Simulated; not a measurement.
# Sc2NF2 monolayer: phonon inputs changed

Which inputs matter for the phonons of Sc2NF2 monolayer, and which break the run?

Calculated with an electronic-structure code; DFT PBE, scalar-relativistic, plane waves, PAW.

### 1. The structure

The cell holds 5 atoms: 1 N, 2 Sc and 2 F. Cell: a = 3.196 Å, b = 3.196 Å, c = 33.200 Å, α = 90.0°, β = 90.0°, γ = 120.0°. Vacuum lies along c.

### 2. Zone-centre response

The cell comes from relaxations at this level that are not shown. The zone centre comes first: it holds the modes that light can see, as far as symmetry allows. No field response is asked, since the mesh shows no gap.

Contents of input.yaml:

```yaml
crystal:
  lattice:
    - [3.1962044448, 0.0, 0.0]
    - [-1.5981022224, 2.7679942449, 0.0]
    - [0.0, 0.0, 33.2]
  atoms:
    - { symbol: "N", position: [0.0, 0.0, 0.3012048193] }
    - { symbol: Sc, position: [0.3333333333, 0.6666666667, 0.3380557004] }
    - { symbol: Sc, position: [0.6666666667, 0.3333333333, 0.2643539381] }
    - { symbol: F, position: [0.6666666667, 0.3333333333, 0.3739927881] }
    - { symbol: F, position: [0.3333333333, 0.6666666667, 0.2284168505] }
  periodic: [true, true, false]
kpoints:
  mp_grid: { grid: [12, 12, 1] }
hamiltonian:
  xc: pbe
scf:
  occupations: { method: methfessel_paxton, width: 0.15 }
output:
  eigenvalues: true
phonons:
  method: dfpt
```

The run is started by

```bash
dft run input.yaml --threads 8 --pin off --max-ram 14336MiB --backend cpu --events-out ev --progress --plain --runs-dir out
```

Numbers of over 12 decimals in the logs are rounded to 6 here.

The log of the run:

```text
Warning: crystal.symmetry: narrowed to the stabiliser of the run's FFT grids — unitary ops 12 → 6. A phonons.method: dfpt run fills in the rows of the dynamical matrix that it does not solve by its symmetry operations, which is exact only for operations that map its FFT grids onto themselves: filled in by any other, the frequencies could depend on the order in which like atoms are typed, or, by more than the grids' own error, on where the crystal sits among the grids' points. Excluded: 6 operations. The run can therefore solve more perturbations, solve them on more k-points, or both, and cost more. [rest of the remark cut]
Engine: dft, aarch64-unknown-linux-gnu
Pseudopotentials: kind: paw
Pseudopotential: N, paw, valence charge 5, recommended cutoff 420 eV (normal), N.paw
Pseudopotential: Sc, paw, valence charge 11, recommended cutoff 420 eV (normal), Sc.paw
Pseudopotential: F, paw, valence charge 7, recommended cutoff 420 eV (normal), F.paw
Functional definition: PBE
  parameter kappa = 0.804
  parameter beta = 0.066725
  exchange = pbe_x(kappa = kappa, mu = beta*pi^2/3)
  correlation = pbe_c(beta = beta)
Crystal: 5 atoms, lattice volume = 293.723 Å³
Basis set: ecut = 420 eV, 5811 PW (Γ), exchange–correlation on 48×48×450 points (8 copies of the dense FFT grid, shifted against one another)
Bands: 26, of which v1, the nominal top of the filled ones, is band 21 counted from 1 (20 counted from 0)
Symmetry: 12 space group operations
k-points: 43 of 144 (irreducible under 2 space group operations, time reversal used)
Non-local potential: N, projectors of the file, l = 0: 2, l = 1: 2, l = 2: 1
Non-local potential: Sc, projectors of the file, l = 0: 3, l = 1: 2, l = 2: 3, l = 3: 1
Non-local potential: F, projectors of the file, l = 0: 2, l = 1: 2, l = 2: 1
PAW form: soft (Blöchl's): semilocal exchange-correlation on the pseudo side does not see the compensation charge
PAW one-centre angular grid: N, 110 points (default); XC on 64 Gauss nodes
PAW one-centre angular grid: Sc, 590 points (default); XC on 64 Gauss nodes
PAW one-centre angular grid: F, 110 points (default); XC on 64 Gauss nodes
Initial density: superposition of atomic densities (neutral atoms: chi_scale 0, normalization atom), corrected by the library's trained network
Initial wavefunctions: pseudopotential atomic-orbital guess
Functional: x = pbe(κ = 0.804, μ = 0.219515), c = pbe(β = 0.066725)
SCF iter   1: F=—  HF=-6281.177132 eV  |F-HF|=—  |Δ(HF+E_count)|=         —  Δρ=2.57e-3  dr2=2.27e-2  ethr=1.77e-3  ⟨swp⟩=8.6  Hψ=6804  notcnv=0
preconditioner: auto → LDOS  [insulator: Δε(μ)=0.213 eV  Ē_g=8.980 eV  σ=0.150 eV  W_gap=0.79  n_scr=20 (ndim 8)  ℏωp=9.9 eV  f_vac=0.776  D(μ)=0.97/eV (n_scr^D=8)  ε∞_Penn≈2.2  β→1.0]
SCF iter   2: F=—  HF=-6281.183022 eV  |F-HF|=—  |Δ(HF+E_count)|=   5.89e-3  S|Δr|=    0.00e0  Δρ=3.67e-3  dr2=3.97e-2  ethr=5.54e-5  ⟨swp⟩=3.1  Hψ=2579  notcnv=0
SCF iter   3: F=—  HF=-6281.174736 eV  |F-HF|=—  |Δ(HF+E_count)|=   8.29e-3  S|Δr|=    0.00e0  Δρ=6.19e-4  dr2=1.20e-3  ethr=5.54e-5  ⟨swp⟩=2.2  Hψ=1537  notcnv=0
SCF iter   4: F=—  HF=-6281.174539 eV  |F-HF|=—  |Δ(HF+E_count)|=   1.97e-4  S|Δr|=    0.00e0  Δρ=2.36e-4  dr2=1.07e-4  ethr=2.93e-6  ⟨swp⟩=3.3  Hψ=2258  notcnv=0
SCF iter   5: F=—  HF=-6281.174511 eV  |F-HF|=—  |Δ(HF+E_count)|=   2.80e-5  S|Δr|=    0.00e0  Δρ=3.13e-5  dr2=2.59e-6  ethr=2.62e-7  ⟨swp⟩=3.4  Hψ=2299  notcnv=0
SCF iter   6: F=—  HF=-6281.174378 eV  |F-HF|=—  |Δ(HF+E_count)|=   1.33e-4  S|Δr|=    0.00e0  Δρ=1.23e-5  dr2=3.82e-7  ethr=6.31e-9  ⟨swp⟩=3.1  Hψ=2238  notcnv=0
SCF iter   7: F=—  HF=-6281.174378 eV  |F-HF|=—  |Δ(HF+E_count)|=   7.47e-8  S|Δr|=    0.00e0  Δρ=4.33e-6  dr2=2.55e-8  ethr=9.31e-10  ⟨swp⟩=3.1  Hψ=2306  notcnv=0
SCF iter   8: F=—  HF=-6281.174379 eV  |F-HF|=—  |Δ(HF+E_count)|=   1.01e-7  S|Δr|=    0.00e0  Δρ=1.19e-6  dr2=2.53e-9  ethr=6.22e-11  ⟨swp⟩=3.5  Hψ=2682  notcnv=0
SCF iter   9: F=—  HF=-6281.174379 eV  |F-HF|=—  |Δ(HF+E_count)|=   1.27e-8  S|Δr|=    0.00e0  Δρ=2.23e-7  dr2=1.05e-10  ethr=6.17e-12  ⟨swp⟩=3.5  Hψ=2445  notcnv=0
SCF iter  10: F=-6281.174379 eV  HF=-6281.174379 eV  |F-HF|=3.09e-11  |Δ(HF+E_count)|=  1.86e-10  S|Δr|=    0.00e0  Δρ=4.04e-8  dr2=2.79e-12  ethr=1.00e-12  ⟨swp⟩=19.1  Hψ=8787  notcnv=0
SCF 1 converged in 10 iterations: F = -6281.174379 eV  dr2 = 2.79e-12
  greatest PAW one-centre occupation: 0.998 electrons in one spin orbital (limit 2), on the Sc atom at site 2 (counted from 0), in its partial waves of l = 0
DFPT response loops at Γ: preconditioner auto → none (partly filled bands, converged f_vac=0.777); β = 0.50; Broyden in place of MSR1
SCF converged after 10 iterations
Stability not checked: this state was not tested for a lower state beside it, because cold or Methfessel-Paxton smearing, or corrected tetrahedra, fill the levels in a way that the test cannot read (fill_not_monotonic; see scf.lower_state_search)
Free energy (F): -6281.174379 eV
Harris-Foulkes:  -6281.174379 eV  (|F-HF|=3.09e-11)
Internal energy: -6281.177270 eV  (E = F + TS)
E sigma→0 (E₀):  -6281.175102 eV
Entropy (-TS):   0.002892 eV (0.578 meV/atom)
Fermi energy:    -3.820835 eV
--- Per-component energies (eV) ---
  E_band       = -948.370986
  E_kinetic    = 1072.827507
  E_local      = -111221.080519  (includes V_loc(G=0)·N_el)
  E_nonlocal   = 354.277139
  E_hartree    = 54886.255309
  E_xc         = -432.764822
  E_vxc        = -545.177426  (∫ρ·V_xc dr)
  E_paw        = -2438.233968  (= ΣΔE_a)
  E_vpaw       = -381.732508  (= ΣTr[D̂ρ^β])
  E_aug_tail   = 0.004238  (compensation charges beyond the density's cutoff)
  E_ewald      = 51497.537845
  E_smearing   = 0.002892  (= −TS)
  E_closure    = 0.000000  (closes the sum)
  Σ components = -6281.174379   (vs F -6281.174379, Δ=0.00e0)
--- Band table (eV; the first three rows and the last of 43) ---
  k-point 0: bands = [... 17 lower, -8.2967, -7.3782, -7.3782, -2.9231, -2.9231, -2.7429, -1.7121 (-1.7121°), -1.6427, ... 1 higher]
  k-point 1: bands = [... 17 lower, -8.2527, -7.5700, -7.4179, -3.0917, -2.8115, -2.7068, -1.6272, -1.5941, ... 1 higher]
  k-point 2: bands = [... 17 lower, -8.1769, -7.9999, -7.5109, -3.5070, -2.5474, -2.5032, -1.6494, -1.5105, ... 1 higher]
  k-point 42: bands = [... 17 lower, -8.8109, -8.3205, -8.1129, -3.0895, -3.0742, -1.3604, -1.3237, -1.1363, ... 1 higher]
  ° read free of the cell's end (the report's vacuum.weakly_bound_levels)
--- Phonons (Γ-DFPT): 10 representative perturbations + reference, on 43 of 144 k-points (Σ response iterations 48) ---
  ASR residual: 5.263e-5 → 0.000e0 eV/Å²; symmetrization residual: 1.768e-5 eV/Å²
  The last average, over the group as it would stand without the narrowing to the FFT grids, took up to 6.002e-6 eV/Å² of the zone centre's force constants
  ASR residual per site (eV/Å²): 4.10e-5 3.29e-5 3.29e-5 4.50e-5 5.26e-5
  Γ frequencies (cm⁻¹): 0.00 0.00 0.00 167.87 167.87 262.81 274.39 274.39 278.09 278.09 423.98 487.60 504.31 504.31 547.44
  non-analytic LO–TO correction: not included (Born effective charges unavailable; polar crystals: no LO–TO splitting at Γ)
```

Wall time 48 s (8 threads of Arm Neoverse V2, shared host); peak memory 1.7 GiB.

This step gave:

* gap on the k-mesh: 0 eV
* sum-rule residual before enforcement: 5.26e-5 eV/Å²
* point group: -3m
* area per atom: 1.769 Å²
* highest optical mode at the zone centre (no LO-TO term): 547.4 cm⁻¹
* lowest optical zone-centre mode: 167.9 cm⁻¹

Patterns of degenerate modes are one choice out of their space. The modes at Γ (shares of kinetic energy by element, %):

```
mode  frequency (cm⁻¹)  symmetry  N %  Sc %  F %
   1               0.0  acoustic   10    63   27
   2               0.0  acoustic   10    63   27
   3               0.0  acoustic   10    63   27
   4             167.9        Eg    0    52   48
   5             167.9        Eg    0    52   48
   6             262.8       A1g    0    41   59
   7             274.4        Eu    3    24   73
   8             274.4        Eu    3    24   73
   9             278.1        Eg    0    48   52
  10             278.1        Eg    0    48   52
  11             424.0       A2u   20    13   67
  12             487.6       A1g    0    59   41
  13             504.3        Eu   87    12    0
  14             504.3        Eu   87    12    0
  15             547.4       A2u   70    24    6
```

Displacements in mode 5 (167.9 cm⁻¹), the largest set to 1:
```
N1   0.00  0.00  0.00
Sc2  0.66 -0.67  0.00
Sc3 -0.66  0.67  0.00
F4   0.98 -1.00  0.00
F5  -0.98  1.00  0.00
```

Displacements in mode 8 (274.4 cm⁻¹), the largest set to 1:
```
N1   0.04 -0.31  0.00
Sc2  0.04 -0.37  0.00
Sc3  0.04 -0.37  0.00
F4  -0.12  1.00  0.00
F5  -0.12  1.00  0.00
```

Before it was imposed, the acoustic sum rule was missed by 5.3e-5 eV/Å². Small misses are needed for a sound result but don't prove that mesh and cutoff are converged. The lowest optical mode is real, 168 cm⁻¹.

### 3. The dispersion

Stability and thermal properties need the whole zone. Linear response on a 6×6×1 q mesh gives force constants as far as a supercell of that size would.

input.yaml: that of step 2 with these lines changed.

```diff
@@ -22 +22,10 @@
   method: dfpt
+  qmesh: [6, 6, 1]
+  temperatures: { t_max: 1000, t_step: 50 }
+  qpath:
+    path:
+      - [0.0, 0.0, 0.0]
+      - [0.5, 0.0, 0.0]
+      - [0.33333333, 0.33333333, 0.0]
+      - [0.0, 0.0, 0.0]
+    npoints: 10
```

The log of the run:

```text
[...]
Crystal: 5 atoms, lattice volume = 293.723 Å³
Basis set: ecut = 420 eV, 5811 PW (Γ), exchange–correlation on 48×48×450 points (8 copies of the dense FFT grid, shifted against one another)
Bands: 26, of which v1, the nominal top of the filled ones, is band 21 counted from 1 (20 counted from 0)
Symmetry: 12 space group operations
k-points: 19 of 144 (irreducible under 6 space group operations, time reversal used)
[...]
SCF iter   1: F=—  HF=-6281.177083 eV  |F-HF|=—  |Δ(HF+E_count)|=         —  Δρ=2.56e-3  dr2=2.25e-2  ethr=1.77e-3  ⟨swp⟩=8.5  Hψ=3006  notcnv=0
[...]
SCF iter  10: F=-6281.174379 eV  HF=-6281.174379 eV  |F-HF|=1.32e-10  |Δ(HF+E_count)|=  1.08e-10  S|Δr|=    0.00e0  Δρ=4.56e-8  dr2=3.58e-12  ethr=1.00e-12  ⟨swp⟩=18.4  Hψ=3839  notcnv=0
SCF 1 converged in 10 iterations: F = -6281.174379 eV  dr2 = 3.58e-12
[...]
phonons: the bands overlap, so this run is a metal and interpolates without the dipole-dipole term. If the crystal is really an insulator or semiconductor, its LO-TO splitting is missing
NSCF: frozen V_eff on 19 k-points
[...]
DFPT response loops at q = (0, 0, 0) (fractional): preconditioner auto → none (partly filled bands, converged f_vac=0.777); β = 0.50; Broyden in place of MSR1
[...]
SCF converged after 10 iterations
[...]
Free energy (F): -6281.174379 eV
[...]
Internal energy: -6281.177270 eV  (E = F + TS)
E sigma→0 (E₀):  -6281.175102 eV
Entropy (-TS):   0.002892 eV (0.578 meV/atom)
Fermi energy:    -3.820836 eV
[...]
--- Band table (eV; the first three rows and the last of 19) ---
  k-point 0: bands = [... 17 lower, -8.2967, -7.3782, -7.3782, -2.9231, -2.9231, -2.7429, -1.7121 (-1.7121°), -1.6427, ... 1 higher]
  k-point 1: bands = [... 17 lower, -8.2527, -7.5700, -7.4179, -3.0917, -2.8115, -2.7068, -1.6272, -1.5941, ... 1 higher]
  k-point 2: bands = [... 17 lower, -8.1769, -7.9999, -7.5109, -3.5070, -2.5474, -2.5032, -1.6494, -1.5105, ... 1 higher]
  k-point 18: bands = [... 17 lower, -8.7205, -8.7205, -8.1174, -2.6700, -2.3089, -2.3089, -1.2803, -0.9765, ... 1 higher]
  ° read free of the cell's end (the report's vacuum.weakly_bound_levels)
--- Phonons (Γ-DFPT): 10 representative perturbations + reference (Σ response iterations 49) ---
  ASR residual: 7.187e-5 → 0.000e0 eV/Å²; symmetrization residual: 8.298e-6 eV/Å²
[...]
ASR residual per site (eV/Å²): 4.51e-5 4.44e-5 4.15e-5 6.00e-5 7.19e-5
[...]
--- Phonons (arbitrary-q DFPT): 7 irreducible q on the 6×6×1 mesh ---
  q = [0.0000, 0.0000, 0.0000] (star 1, of the zone-centre solve; hermiticity 7.62e-7, symmetrization 1.28e-13, taken by the last average 4.27e-7): -0.00 0.00 0.00 167.87 167.87 262.81 274.40 274.40 278.09 278.09 423.98 487.60 504.31 504.31 547.44
  q = [0.0000, 0.1667, 0.0000] (star 6, 15 solved perturbations on 78 of 144 k-point pairs; hermiticity 5.45e-7, symmetrization 5.74e-11, taken by the last average 3.31e-7): 56.81 95.49 147.64 179.59 204.06 240.79 272.06 276.15 283.14 291.95 403.21 415.22 498.25 498.56 525.76
[...]
q = [0.1667, 0.1667, 0.0000] (star 6, 10 solved perturbations in 1110 linear systems a pass and spin channel, the states on 144 of 144 k-point pairs; hermiticity 9.89e-7, symmetrization 2.68e-10, taken by the last average 5.70e-7): 124.71 157.38 197.70 205.99 237.12 240.59 270.31 274.96 289.27 295.69 379.70 390.87 481.40 489.14 507.65
[...]
sum rule: each row above includes the acoustic sum rule's correction from the zone centre's row sums; it moved no ω² by more than (1.01 cm⁻¹)²
  mesh force constants: q→R imaginary residual 9.24e-19; ASR residual 7.187e-5 → 0.000e0 eV/Å²; symmetrization residual 1.421e-14 eV/Å²
  interpolated dispersion: 31 rows × 15 modes
  density of states and harmonic sums: on the 24×24×1 q-mesh, interpolated from the force constants of a 6×6×1 supercell (no non-analytic term)
  largest difference from the sums on the solved wave vectors: F 2.41e-2 eV, S 3.08e-5 and C_V 6.73e-6 eV/K
  zero-point energy: 0.286062 eV/cell   skipped modes (ω ≤ 0): 3   left out of the sums: 3.47e-4 of the cell's modes: C_V's classical limit lies that fraction below 3 k_B per atom; for a crystal, a wire or a layer, F and S can be off by more, and a phonons.interpolated_qmesh denser along its periods is the remedy for the sampling
```

Run time: 11 min. Hardware: 8 threads; peak memory 2.9 GiB.

Numbers from this step:

| Quantity | Value |
| --- | --- |
| sum-rule residual before enforcement | 7.19e-5 eV/Å² |
| lowest frequency on the path | 0 cm⁻¹ |
| highest frequency on the path or at a solved wavevector | 547.4 cm⁻¹ |
| mean frequency | 307.7 cm⁻¹ |
| lowest mode on the q mesh (acoustic modes at Γ apart) | 56.81 cm⁻¹ |
| zero-point energy per atom | 57.21 meV |
| heat capacity at 300 K | 20.59 J/(mol atoms K) |
| vibrational entropy at 300 K | 19.69 J/(mol atoms K) |
| edges of the widest gap between branches, on path and mesh | 328.6, 355.9 cm⁻¹ |

Frequencies (cm⁻¹) solved at each irreducible wavevector; negative means imaginary. Frequencies by wavevector, by row:

```
q in reciprocal lattice units  star  mode 1  mode 2  mode 3  mode 4  mode 13  mode 14  mode 15
                        0 0 0     1       0       0       0   167.9    504.3    504.3    547.4
                   0 0.1667 0     6    56.8    95.5   147.6   179.6    498.2    498.6    525.8
                   0 0.3333 0     6   150.5   168.4   202.7   203.9    474.7    486.7    507.8
                     0 -0.5 0     3   205.7   216.5     217   218.3    486.8    493.3    523.2
              0.1667 0.1667 0     6   124.7   157.4   197.7     206    481.4    489.1    507.6
              0.1667 0.3333 0    12   197.3   209.9   223.9   233.7    481.1    490.9    512.1
              0.3333 0.3333 0     2     230     230   249.2   250.7    485.5    504.3    504.3
```

Symmetry leaves 7 wavevectors to solve. The lowest mode among them, the acoustic zeros apart, lies at q = (0, 0.167, 0) and is real, 56.8 cm⁻¹.

### 4. Test: a key typed from memory

The change under test: a key typed from memory. Against the base run the input also has no q mesh and a cap on SCF iterations.

input.yaml, the sections that differ from step 3:

```yaml
scf:
  occupations: { method: methfessel_paxton, width: 0.15 }
  max_iter: 100
phonons:
  method: dfpt
  eigenvector: [2, 2, 2]
# crystal, kpoints, hamiltonian, output: as in step 3
```

The log of the run:

```text
Error: YAML parse error: error: line 24 column 3: unknown field `eigenvector`, expected one of method, supercell, amplitude, qpath, qmesh, interpolated_qmesh, qpoints, eigenvectors, temperatures, dr2_threshold, exx_dynamical_matrix_threshold, symmetry_images, mixed_precision, dielectric, raman, dynamical_quadrupoles, non_analytic_term, field_mesh, carrier_screening, isolated, response_accuracy, lo_to_directions, rigi [...]
  --> <input>:24:3
   |
22 | phonons:
23 |   method: dfpt
24 |   eigenvector: [2, 2, 2]
   |   ^ unknown field `eigenvector`, expected one of method, supercell, amplitude, qpath, qmesh, interpolated_qmesh, qpoints, eigenvectors, temperatures, dr2_threshold, exx_dynamical_matrix_threshold, symmetry_images, mixed_precision, dielectric, raman, dynamical_quadrupoles, non_analytic_term, field_mesh, carrier_screening, isolated, response_accuracy, lo_to_directions, rigid_motions, displaced_sites, displacement_patterns, masses, electron_phonon_deformation_potentials, third_order, lattice_thermal_conductivity, electrical_resistivity, superconductivity, electron_phonon_force_constants, electron_occupations, carrier_mobility, self_consistent, thermal_expansion, commensurate_couplings
```

Wall time 0.02 s (8 threads); peak memory 0.022 GiB.

The input was rejected at the start.

The program's message: “Error: YAML parse error: error: line 24 column 3: unknown field `eigenvector`, expected one of method, supercell, amplitude, qpath, qmesh, interpolated_qmesh, qpoints, eigenvectors, temperatures, dr2_ …”

A key was misspelt on purpose.

[end of part 1 of 2]

[Logs are printed without paths, hosts, clocks, repeated set-up lines and the standing remarks that a program may print on its own settings, such as how far it seeks lower states.]

[Hosts, paths, dates, database ids (printed as entryN), source tags and the programs' standing remarks are cut or masked in the printed files.]
